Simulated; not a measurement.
# Amorphous Se: valence band and core levels

Aim: make a small model of amorphous Se and see how disorder spreads its core levels and valence spectrum.

Program: an electronic-structure code. Level of theory: DFT, PBEsol, plane-wave PAW, scalar-relativistic; PAW set soft_1. Results are calculated unless marked as measured.

## Step 1: Starting point

The cell holds 30 atoms: 30 Se. Its edges and angles: a = 9.708 Å, b = 9.708 Å, c = 9.708 Å, α = 90.0°, β = 90.0°, γ = 90.0°. How the cell was made: glass; density 4.3 g/cm³; hottest run set to 1200 K; random start, relaxed, three short dynamics runs, relaxed.

## Step 2: Relaxing the atoms

Random starting positions are first pushed apart, with loose settings.

Contents of input.yaml:

```yaml
crystal:
  lattice:
    - [9.7079283383, 0.0, 0.0]
    - [0.0, 9.7079283383, 0.0]
    - [0.0, 0.0, 9.7079283383]
  atoms:
    - { symbol: Se, position: [0.2616121342, 0.2984911434, 0.8142257406] }
    - { symbol: Se, position: [0.0919159421, 0.600100526, 0.7285605268] }
    - { symbol: Se, position: [0.1879010734, 0.0551466273, 0.2749693679] }
    - { symbol: Se, position: [0.6574330149, 0.5622656628, 0.1500622633] }
    - { symbol: Se, position: [0.4326307908, 0.6692972986, 0.4227846733] }
    - { symbol: Se, position: [0.6331843993, 0.9674359525, 0.6830648223] }
    - { symbol: Se, position: [0.3916248331, 0.1872525697, 0.3459606656] }
    - { symbol: Se, position: [0.3181466006, 0.9242168965, 0.4709098854] }
    - { symbol: Se, position: [0.6937588422, 0.1072073085, 0.1045435584] }
    - { symbol: Se, position: [0.2019074475, 0.8844496737, 0.6798114615] }
    - { symbol: Se, position: [0.8492363236, 0.6444362692, 0.4065423977] }
    - { symbol: Se, position: [0.5165781941, 0.5934435178, 0.8621179849] }
    - { symbol: Se, position: [0.8293561258, 0.4980560549, 0.6925181318] }
    - { symbol: Se, position: [0.3390253746, 0.5228285039, 0.216223391] }
    - { symbol: Se, position: [0.4564306209, 0.8977341471, 0.8351832047] }
    - { symbol: Se, position: [0.1717770151, 0.1812062262, 0.6038055173] }
    - { symbol: Se, position: [0.1126328551, 0.0199107488, 0.8329969642] }
    - { symbol: Se, position: [0.0994111179, 0.4505845356, 0.4884985731] }
    - { symbol: Se, position: [0.5065514916, 0.9647618089, 0.2266260634] }
    - { symbol: Se, position: [0.0128310935, 0.2966263297, 0.009805349] }
    - { symbol: Se, position: [0.6133276765, 0.2854326055, 0.9096330101] }
    - { symbol: Se, position: [0.9618699582, 0.0594348654, 0.2090597192] }
    - { symbol: Se, position: [0.5630231833, 0.7706602295, 0.0640242313] }
    - { symbol: Se, position: [0.903327927, 0.8669729635, 0.7937554154] }
    - { symbol: Se, position: [0.9439107664, 0.2446600957, 0.6407818595] }
    - { symbol: Se, position: [0.3600975328, 0.6973233445, 0.0869161001] }
    - { symbol: Se, position: [0.4699658802, 0.5884908037, 0.6264757359] }
    - { symbol: Se, position: [0.9727170538, 0.2677431628, 0.2594616255] }
    - { symbol: Se, position: [0.4225408376, 0.2954200074, 0.6511033852] }
    - { symbol: Se, position: [0.7368979862, 0.8821767956, 0.1117649881] }
kpoints:
  mp_grid: { grid: [1, 1, 1] }
scf:
  occupations: { method: fermi_dirac, width: 0.1 }
  n_extra_bands: 21
hamiltonian:
  xc: pbesol
  pseudopotentials: { kind: paw, paw: { folder: soft_1 }, xc_functional: pbe }
output:
  forces: true
basis:
  ecutwfc: 320
relax:
  f_tol: 0.2
  max_steps: 25
```

The run is started by

```bash
dft run input.yaml --threads 8 --pin off --max-ram 23552MiB --backend cpu --events-out ev --progress --plain --runs-dir out
```

Numbers of over 12 decimals in the logs are rounded to 6 here.

Output:

```text
Warning: basis.ecutwfc = 320 eV is below the records' recommended 420 eV, and the density's cutoff is lower with it unless basis.ecutrho_ratio is high enough to keep the records' density cutoff: compare with a run at a higher cutoff
scf.n_extra_bands = 21 over 240 filled bands (N_el = 480.0): the run solves 261 bands
Engine: dft, x86_64-unknown-linux-gnu
Pseudopotentials: kind: paw
Pseudopotential: Se, paw, valence charge 16, recommended cutoff 420 eV (normal), soft_1/Se.paw
Functional definition: PBEsol
  exchange = pbesol_x
  correlation = pbesol_c
Crystal: 30 atoms, lattice volume = 914.913 Å³
Basis set: ecut = 320 eV, 11837 PW (Γ), exchange–correlation on 120×120×120 points (8 copies of the dense FFT grid, shifted against one another)
Bands: 261, of which v1, the nominal top of the filled ones, is band 240 counted from 1 (239 counted from 0)
Symmetry: 1 space group operations
Space group: P1 (ITA 1), of the structure as read, at distance tolerance 9.7e-5 Å
k-points: 1
Non-local potential: Se, projectors of the file, l = 0: 2, l = 1: 2, l = 2: 3, l = 3: 1
PAW form: soft (Blöchl's): semilocal exchange-correlation on the pseudo side does not see the compensation charge
PAW frozen core: Se, regenerated for the run's functional, and the local potential with it (the file was generated under x = pbe(κ = 0.804, μ = 0.219515), c = pbe(β = 0.066725))
PAW one-centre angular grid: Se, 590 points (default); XC on 64 Gauss nodes
Initial density: superposition of atomic densities (chi_scale 0.1, normalization cell)
Initial wavefunctions: pseudopotential atomic-orbital guess
Functional: x = pbesol(κ = 0.804, μ = 0.123457), c = pbesol(β = 0.046)
SCF iter   1: F=—  HF=-162704.504789 eV  |F-HF|=—  |Δ(HF+E_count)|=         —  Δρ=2.45e-2  dr2=1.53e1  ethr=3.10e-3  ⟨swp⟩=5.0  Hψ=932  notcnv=0
preconditioner: auto → LDOS  [metal: Δε(μ)=0.143 eV  Ē_g=7.607 eV  σ=0.100 eV  W_gap=0.34  n_scr=250 (ndim 8)  ℏωp=16.5 eV  f_vac=0.205  D(μ)=21.55/eV (n_scr^D=146)  β→1.0]
SCF iter   2: F=—  HF=-162703.069944 eV  |F-HF|=—  |Δ(HF+E_count)|=    1.43e0  Δρ=1.48e-2  dr2=5.48e0  ethr=3.10e-3  ⟨swp⟩=3.0  Hψ=412  notcnv=0
SCF iter   3: F=—  HF=-162702.472253 eV  |F-HF|=—  |Δ(HF+E_count)|=   5.98e-1  Δρ=4.07e-3  dr2=4.09e-1  ethr=1.14e-3  ⟨swp⟩=3.0  Hψ=353  notcnv=0
SCF iter   4: F=—  HF=-162702.414233 eV  |F-HF|=—  |Δ(HF+E_count)|=   5.80e-2  Δρ=1.13e-3  dr2=3.29e-2  ethr=8.53e-5  ⟨swp⟩=2.0  Hψ=578  notcnv=0
SCF iter   5: F=—  HF=-162702.412186 eV  |F-HF|=—  |Δ(HF+E_count)|=   2.05e-3  Δρ=5.31e-4  dr2=6.06e-3  ethr=6.85e-6  ⟨swp⟩=2.0  Hψ=339  notcnv=0
SCF iter   6: F=—  HF=-162702.411316 eV  |F-HF|=—  |Δ(HF+E_count)|=   8.70e-4  Δρ=1.56e-4  dr2=6.13e-4  ethr=1.26e-6  ⟨swp⟩=2.0  Hψ=502  notcnv=0
SCF iter   7: F=-162702.411221 eV  HF=-162702.411288 eV  |F-HF|=6.75e-5  |Δ(HF+E_count)|=   2.84e-5  Δρ=5.68e-5  dr2=8.39e-5  ethr=2.08e-8  ⟨swp⟩=3.0  Hψ=1015  notcnv=0
SCF 1 converged in 7 iterations: F = -162702.411221 eV  dr2 = 8.39e-5
  greatest PAW one-centre occupation: 1.000 electrons in one spin orbital (limit 2), on the Se atom at site 22 (counted from 0), in its partial waves of l = 2
relax step   1: F+E_penalty+E_count = -162702.41122058 eV  Δ(F+E_penalty+E_count) = +0.000e0 eV  max|allowed force component| = 8.839e0 eV/Å  Δτ_max = 0.0000 Å  (7 SCF iters, dr2 threshold 1.00e-4 eV, accepted)
Initial density: handed on by an earlier stage of this run
Initial wavefunctions: those handed on with the density
iter 1 solved again at ethr=1.39e-4 eV; its pass at ethr=3.10e-3 eV (dr2=6.66e-1 eV) is discarded
SCF iter   1: F=—  HF=-162707.683723 eV  |F-HF|=—  |Δ(HF+E_count)|=         —  Δρ=5.49e-3  dr2=6.67e-1  ethr=1.39e-4  ⟨swp⟩=1.0  Hψ=957  notcnv=0
preconditioner: auto → LDOS  [metal: Δε(μ)=0.057 eV  Ē_g=7.481 eV  σ=0.100 eV  W_gap=0.14  n_scr=250 (ndim 8)  ℏωp=16.5 eV  f_vac=0.202  D(μ)=25.16/eV (n_scr^D=170)  β→1.0]
SCF iter   2: F=—  HF=-162707.615741 eV  |F-HF|=—  |Δ(HF+E_count)|=   6.80e-2  Δρ=2.10e-3  dr2=6.35e-2  ethr=1.39e-4  ⟨swp⟩=2.0  Hψ=522  notcnv=0
SCF iter   3: F=—  HF=-162707.602430 eV  |F-HF|=—  |Δ(HF+E_count)|=   1.33e-2  Δρ=7.98e-4  dr2=1.40e-2  ethr=1.32e-5  ⟨swp⟩=2.0  Hψ=522  notcnv=0
SCF iter   4: F=—  HF=-162707.599412 eV  |F-HF|=—  |Δ(HF+E_count)|=   3.02e-3  Δρ=2.68e-4  dr2=1.66e-3  ethr=2.92e-6  ⟨swp⟩=2.0  Hψ=503  notcnv=0
SCF iter   5: F=—  HF=-162707.599152 eV  |F-HF|=—  |Δ(HF+E_count)|=   2.59e-4  Δρ=8.40e-5  dr2=2.11e-4  ethr=3.46e-7  ⟨swp⟩=2.0  Hψ=501  notcnv=0
SCF iter   6: F=-162707.599112 eV  HF=-162707.599127 eV  |F-HF|=1.49e-5  |Δ(HF+E_count)|=   2.51e-5  Δρ=2.78e-5  dr2=1.88e-5  ethr=2.08e-8  ⟨swp⟩=3.0  Hψ=949  notcnv=0
SCF 2 converged in 6 iterations: F = -162707.599112 eV  dr2 = 1.88e-5
relax step   2: F+E_penalty+E_count = -162707.59911238 eV  Δ(F+E_penalty+E_count) = -5.188e0 eV  max|allowed force component| = 3.837e0 eV/Å  Δτ_max = 0.1950 Å  (6 SCF iters, dr2 threshold 1.00e-4 eV, accepted)
iter 1 solved again at ethr=2.02e-4 eV; its pass at ethr=3.10e-3 eV (dr2=9.68e-1 eV) is discarded
SCF iter   1: F=—  HF=-162711.857368 eV  |F-HF|=—  |Δ(HF+E_count)|=         —  Δρ=7.45e-3  dr2=9.67e-1  ethr=2.02e-4  ⟨swp⟩=1.0  Hψ=847  notcnv=0
preconditioner: auto → LDOS  [metal: Δε(μ)=0.146 eV  Ē_g=7.526 eV  σ=0.100 eV  W_gap=0.35  n_scr=250 (ndim 8)  ℏωp=16.5 eV  f_vac=0.196  D(μ)=19.53/eV (n_scr^D=122)  β→1.0]
SCF iter   2: F=—  HF=-162711.745006 eV  |F-HF|=—  |Δ(HF+E_count)|=   1.12e-1  Δρ=2.99e-3  dr2=1.29e-1  ethr=2.01e-4  ⟨swp⟩=2.0  Hψ=362  notcnv=0
SCF iter   3: F=—  HF=-162711.719783 eV  |F-HF|=—  |Δ(HF+E_count)|=   2.52e-2  Δρ=8.90e-4  dr2=1.99e-2  ethr=2.69e-5  ⟨swp⟩=2.0  Hψ=521  notcnv=0
SCF iter   4: F=—  HF=-162711.716103 eV  |F-HF|=—  |Δ(HF+E_count)|=   3.68e-3  Δρ=2.58e-4  dr2=1.80e-3  ethr=4.14e-6  ⟨swp⟩=2.0  Hψ=499  notcnv=0
SCF iter   5: F=—  HF=-162711.715900 eV  |F-HF|=—  |Δ(HF+E_count)|=   2.03e-4  Δρ=9.55e-5  dr2=2.41e-4  ethr=3.76e-7  ⟨swp⟩=2.0  Hψ=327  notcnv=0
SCF iter   6: F=-162711.715842 eV  HF=-162711.715870 eV  |F-HF|=2.82e-5  |Δ(HF+E_count)|=   2.96e-5  Δρ=3.90e-5  dr2=3.48e-5  ethr=2.08e-8  ⟨swp⟩=3.0  Hψ=849  notcnv=0
SCF 3 converged in 6 iterations: F = -162711.715842 eV  dr2 = 3.48e-5
relax step   3: F+E_penalty+E_count = -162711.71584224 eV  Δ(F+E_penalty+E_count) = -4.117e0 eV  max|allowed force component| = 1.492e0 eV/Å  Δτ_max = 0.1928 Å  (6 SCF iters, dr2 threshold 1.00e-4 eV, accepted)
[... from here on, the SCF cycles and remarks between the steps are left out ...]
[...]
relax step  16: F+E_penalty+E_count = -162720.73551071 eV  Δ(F+E_penalty+E_count) = -1.668e-1 eV  max|allowed force component| = 1.719e-1 eV/Å  Δτ_max = 0.1958 Å  (6 SCF iters, dr2 threshold 7.35e-5 eV, accepted)
relax step  17: F+E_penalty+E_count = -162720.73552628 eV  Δ(F+E_penalty+E_count) = -1.557e-5 eV  max|allowed force component| = 1.714e-1 eV/Å  Δτ_max = 0.0000 Å  (5 SCF iters, accepted)
relax step  18: F+E_penalty+E_count = -162720.84178442 eV  Δ(F+E_penalty+E_count) = -1.063e-1 eV  max|allowed force component| = 2.178e-1 eV/Å  Δτ_max = 0.1952 Å  (9 SCF iters, accepted)
relax step  19: F+E_penalty+E_count = -162720.96080354 eV  Δ(F+E_penalty+E_count) = -1.190e-1 eV  max|allowed force component| = 2.381e-1 eV/Å  Δτ_max = 0.1942 Å  (7 SCF iters, dr2 threshold 4.71e-5 eV, accepted)
relax step  20: F+E_penalty+E_count = -162721.16138172 eV  Δ(F+E_penalty+E_count) = -2.006e-1 eV  max|allowed force component| = 3.278e-1 eV/Å  Δτ_max = 0.1966 Å  (7 SCF iters, dr2 threshold 5.67e-5 eV, accepted)
relax step  21: F+E_penalty+E_count = -162721.36716035 eV  Δ(F+E_penalty+E_count) = -2.058e-1 eV  max|allowed force component| = 2.764e-1 eV/Å  Δτ_max = 0.1948 Å  (6 SCF iters, dr2 threshold 1.00e-4 eV, accepted)
relax step  22: F+E_penalty+E_count = -162721.55325626 eV  Δ(F+E_penalty+E_count) = -1.861e-1 eV  max|allowed force component| = 3.065e-1 eV/Å  Δτ_max = 0.1949 Å  (7 SCF iters, dr2 threshold 5.43e-5 eV, accepted)
relax step  23: F+E_penalty+E_count = -162721.65967103 eV  Δ(F+E_penalty+E_count) = -1.064e-1 eV  max|allowed force component| = 3.197e-1 eV/Å  Δτ_max = 0.1989 Å  (7 SCF iters, dr2 threshold 6.68e-5 eV, accepted)
relax step  24: F+E_penalty+E_count = -162721.69951291 eV  Δ(F+E_penalty+E_count) = -3.984e-2 eV  max|allowed force component| = 1.417e-1 eV/Å  Δτ_max = 0.0880 Å  (7 SCF iters, dr2 threshold 1.00e-4 eV, accepted)
iter 1 solved again at ethr=9.15e-10 eV; its pass at ethr=3.10e-3 eV (dr2=4.39e-6 eV) is discarded
SCF iter   1: F=—  HF=-162721.699477 eV  |F-HF|=—  |Δ(HF+E_count)|=         —  Δρ=1.42e-5  dr2=4.39e-6  ethr=9.15e-10  ⟨swp⟩=1.0  Hψ=648  notcnv=0
preconditioner: auto → LDOS  [insulator: Δε(μ)=0.322 eV  Ē_g=8.130 eV  σ=0.100 eV  W_gap=0.67  n_scr=250 (ndim 8)  ℏωp=16.5 eV  f_vac=0.204  D(μ)=6.11/eV (n_scr^D=18)  ε∞_Penn≈5.1  β→1.0]
SCF iter   2: F=—  HF=-162721.699518 eV  |F-HF|=—  |Δ(HF+E_count)|=   4.04e-5  Δρ=1.58e-5  dr2=1.11e-5  ethr=9.15e-10  ⟨swp⟩=2.0  Hψ=505  notcnv=0
SCF iter   3: F=—  HF=-162721.699516 eV  |F-HF|=—  |Δ(HF+E_count)|=   1.54e-6  Δρ=6.80e-6  dr2=1.86e-6  ethr=9.15e-10  ⟨swp⟩=2.0  Hψ=384  notcnv=0
SCF iter   4: F=—  HF=-162721.699516 eV  |F-HF|=—  |Δ(HF+E_count)|=   1.56e-7  Δρ=4.56e-6  dr2=8.23e-7  ethr=3.86e-10  ⟨swp⟩=2.0  Hψ=321  notcnv=0
SCF iter   5: F=-162721.699516 eV  HF=-162721.699516 eV  |F-HF|=3.77e-8  |Δ(HF+E_count)|=   1.41e-7  Δρ=1.21e-6  dr2=4.30e-8  ethr=2.08e-11  ⟨swp⟩=3.0  Hψ=1006  notcnv=0
SCF 25 converged in 5 iterations: F = -162721.699516 eV  dr2 = 4.30e-8
relax step  25: F+E_penalty+E_count = -162721.69951575 eV  Δ(F+E_penalty+E_count) = -2.844e-6 eV  max|allowed force component| = 1.416e-1 eV/Å  Δτ_max = 0.0000 Å  (5 SCF iters, accepted)
SCF converged after 5 iterations
Free energy (F): -162721.699516 eV
Harris-Foulkes:  -162721.699516 eV  (|F-HF|=3.77e-8)
Internal energy: -162721.486586 eV  (E = F + TS)
E sigma→0 (E₀):  -162721.593051 eV
Entropy (-TS):   -0.212929 eV (-7.098 meV/atom)
Fermi energy:    5.338641 eV
--- Per-component energies (eV) ---
  E_band       = -13128.046785
  E_kinetic    = 3276.952369
  E_local      = -95430.107322  (includes V_loc(G=0)·N_el)
  E_nonlocal   = -10534.686503
  E_hartree    = 48990.129125
  E_xc         = -2510.822659
  E_vxc        = -2674.339531  (∫ρ·V_xc dr)
  E_paw        = -62620.280960  (= ΣΔE_a)
  E_vpaw       = -5746.230638  (= ΣTr[D̂ρ^β])
  E_aug_tail   = 0.103118  (compensation charges beyond the density's cutoff)
  E_ewald      = -43923.027308
  E_core_change = 30.253554  (= ΣΔE_core)
  E_smearing   = -0.212929  (= −TS)
  E_closure    = -0.000000  (closes the sum)
  Σ components = -162721.699516   (vs F -162721.699516, Δ=0.00e0)
--- Forces (eV/Å), atoms counted from 1 ---
  atom   1  Se    -0.00101965     0.01703755    -0.05327763
  atom   2  Se    -0.03108027    -0.02150671     0.01453371
  atom   3  Se     0.00327274     0.05884842     0.00884114
  atom   4  Se     0.00867989     0.08514627    -0.04802688
  atom   5  Se    -0.06555669     0.03954665     0.03663730
  atom   6  Se    -0.02962662     0.00173997    -0.06215533
  atom   7  Se     0.02136293    -0.04164596     0.01775817
  atom   8  Se     0.01853971     0.01420528     0.03439336
  atom   9  Se     0.00972796     0.03876000     0.03105479
  atom  10  Se     0.03208906     0.04414951    -0.02959709
  atom  11  Se    -0.01394140    -0.01570048     0.02383507
  atom  12  Se    -0.00760016     0.02991794     0.00973256
  atom  13  Se     0.03663386    -0.03168994    -0.00912226
  atom  14  Se     0.03642712    -0.06236087    -0.07842805
  atom  15  Se    -0.02808958     0.03491922     0.04364227
  atom  16  Se     0.00556592    -0.03639733    -0.02009496
  atom  17  Se     0.02826753    -0.01440141    -0.01113484
  atom  18  Se     0.02412577     0.00747862    -0.04218223
  atom  19  Se     0.01236049     0.00488844     0.00701757
  atom  20  Se    -0.10173759     0.05637573     0.06317059
  atom  21  Se    -0.00978995     0.01864519    -0.04173549
  atom  22  Se     0.01987728    -0.01581060    -0.00638605
  atom  23  Se     0.01610322    -0.12218864     0.07663614
  atom  24  Se    -0.03364536    -0.03190550     0.05665755
  atom  25  Se     0.06317425     0.00312304     0.00079687
  atom  26  Se     0.03254969     0.01605651     0.05748773
  atom  27  Se    -0.06563145     0.07792364    -0.05107360
  atom  28  Se    -0.05136797     0.02867699    -0.02263899
  atom  29  Se     0.04157765    -0.14163929     0.03296306
  atom  30  Se     0.02874073    -0.04219938    -0.03930163
  max |Σ_I F_I| component: 1.09e-5 eV/Å
--- Relaxed structure (25 steps of the walk, 25 accepted, 0 SCFs on fresh bases) ---
  F+E_penalty+E_count = -162721.69951575 eV   max|allowed force component| = 1.416e-1 eV/Å
  atoms:
    - { symbol: Se, position: [0.247397, 0.366035, 0.911192] }
    - { symbol: Se, position: [0.026378, 0.599302, 0.706735] }
    - { symbol: Se, position: [0.209869, 0.110505, 0.340339] }
    - { symbol: Se, position: [0.566139, 0.510267, 0.173234] }
    - { symbol: Se, position: [0.403899, 0.576711, 0.340419] }
    - { symbol: Se, position: [0.569370, 0.930832, 0.690037] }
    - { symbol: Se, position: [0.423994, 0.226879, 0.325075] }
    - { symbol: Se, position: [0.358408, 0.933537, 0.547890] }
    - { symbol: Se, position: [0.743418, 0.069656, 0.121615] }
    - { symbol: Se, position: [0.182821, 0.838679, 0.675242] }
    - { symbol: Se, position: [0.829759, 0.525559, 0.391826] }
    - { symbol: Se, position: [0.710180, 0.448892, 0.905063] }
    - { symbol: Se, position: [0.743566, 0.563772, 0.667375] }
    - { symbol: Se, position: [0.208632, 0.601571, 0.194000] }
    - { symbol: Se, position: [0.480582, 0.972919, 0.907098] }
    - { symbol: Se, position: [0.222478, 0.237212, 0.687621] }
    - { symbol: Se, position: [0.039239, 0.015982, 0.804530] }
    - { symbol: Se, position: [0.033665, 0.460886, 0.499237] }
    - { symbol: Se, position: [0.512464, 1.014384, 0.244422] }
    - { symbol: Se, position: [0.013651, 0.428928, -0.070099] }
    - { symbol: Se, position: [0.664285, 0.218016, 0.854711] }
    - { symbol: Se, position: [0.996507, 0.124641, 0.208416] }
    - { symbol: Se, position: [0.543339, 0.742536, 0.056571] }
    - { symbol: Se, position: [0.874292, 0.838349, 0.853564] }
    - { symbol: Se, position: [0.985578, 0.236040, 0.634919] }
    - { symbol: Se, position: [0.304788, 0.718823, -0.00102013] }
    - { symbol: Se, position: [0.502697, 0.502837, 0.638309] }
    - { symbol: Se, position: [0.934819, 0.358149, 0.176805] }
    - { symbol: Se, position: [0.541418, 0.265466, 0.618275] }
    - { symbol: Se, position: [0.837991, 0.846403, 0.098785] }
```

Wall time 41 s (8 threads of AMD EPYC 7B13 (Zen 3), shared host); peak memory 0.91 GiB; 4.4 min of CPU time.

Step by step (22 of 25):

```tsv
step	energy less that of the first step (eV)	largest force component (eV/Å)
1	0.0000	8.8385
2	-5.1879	3.8365
3	-9.3046	1.4921
4	-11.2970	0.9869
6	-13.6934	1.0179
7	-14.5409	0.7356
8	-15.2664	0.7558
9	-15.9096	0.6199
10	-16.5635	0.4491
11	-17.0177	0.2877
12	-17.3825	0.3567
14	-17.9410	0.4130
15	-18.1575	0.3346
16	-18.3243	0.1719
17	-18.3243	0.1714
18	-18.4306	0.2178
19	-18.5496	0.2381
20	-18.7502	0.3278
22	-19.1420	0.3065
23	-19.2485	0.3197
24	-19.2883	0.1417
25	-19.2883	0.1416
```

The atoms that moved most (Å):

```tsv
atom	dx	dy	dz	length
Se12	1.879	-1.403	0.417	2.382
Se20	0.008	1.284	-0.776	1.500
Se14	-1.266	0.764	-0.216	1.494
Se28	-0.368	0.878	-0.802	1.245
Se5	-0.279	-0.899	-0.800	1.235
Se29	1.154	-0.291	-0.319	1.232
Se11	-0.189	-1.154	-0.143	1.178
Se1	-0.138	0.656	0.941	1.155
```

The relaxed structure:

```cif
data_structure
_symmetry_space_group_name_H-M 'P 1'
_symmetry_Int_Tables_number 1
_cell_length_a 9.7079
_cell_length_b 9.7079
_cell_length_c 9.7079
_cell_angle_alpha 90.000
_cell_angle_beta 90.000
_cell_angle_gamma 90.000
_cell_volume 914.91
loop_
_atom_site_label
_atom_site_type_symbol
_atom_site_fract_x
_atom_site_fract_y
_atom_site_fract_z
_atom_site_occupancy
Se1 Se 0.24740 0.36603 0.91119 1
Se2 Se 0.02638 0.59930 0.70673 1
Se3 Se 0.20987 0.11051 0.34034 1
Se4 Se 0.56614 0.51027 0.17323 1
Se5 Se 0.40390 0.57671 0.34042 1
Se6 Se 0.56937 0.93083 0.69004 1
Se7 Se 0.42399 0.22688 0.32507 1
Se8 Se 0.35841 0.93354 0.54789 1
Se9 Se 0.74342 0.06966 0.12161 1
Se10 Se 0.18282 0.83868 0.67524 1
Se11 Se 0.82976 0.52556 0.39183 1
Se12 Se 0.71018 0.44889 0.90506 1
Se13 Se 0.74357 0.56377 0.66737 1
Se14 Se 0.20863 0.60157 0.19400 1
Se15 Se 0.48058 0.97292 0.90710 1
Se16 Se 0.22248 0.23721 0.68762 1
Se17 Se 0.03924 0.01598 0.80453 1
Se18 Se 0.03367 0.46089 0.49924 1
Se19 Se 0.51246 0.01438 0.24442 1
Se20 Se 0.01365 0.42893 0.92990 1
Se21 Se 0.66428 0.21802 0.85471 1
Se22 Se 0.99651 0.12464 0.20842 1
Se23 Se 0.54334 0.74254 0.05657 1
Se24 Se 0.87429 0.83835 0.85356 1
Se25 Se 0.98558 0.23604 0.63492 1
Se26 Se 0.30479 0.71882 0.99898 1
Se27 Se 0.50270 0.50284 0.63831 1
Se28 Se 0.93482 0.35815 0.17681 1
Se29 Se 0.54142 0.26547 0.61828 1
Se30 Se 0.83799 0.84640 0.09879 1
```

Numbers from this step:

- free energy: -162721.6995 eV
- energy at zero smearing: -162721.5931 eV
- smearing term TS: 0.2129 eV
- Fermi energy: 5.339 eV
- gap by band count: 0.3217 eV
- symmetry operations: 1

The relaxation ends 643 meV an atom lower, with a largest force component of 0.14 eV/Å.

(Part 1 of 6 ends here.)

[Logs are printed without paths, hosts, clocks, repeated set-up lines and the standing remarks that a program may print on its own settings, such as how far it seeks lower states.]

[Hosts, paths, dates, database ids (printed as entryN), source tags and the programs' standing remarks are cut or masked in the printed files.]

[Maps of the electrostatic potential energy from the program leave out the sawtooth potential of an applied field or a dipole correction, so their vacuum need not be flat; work functions include it.]
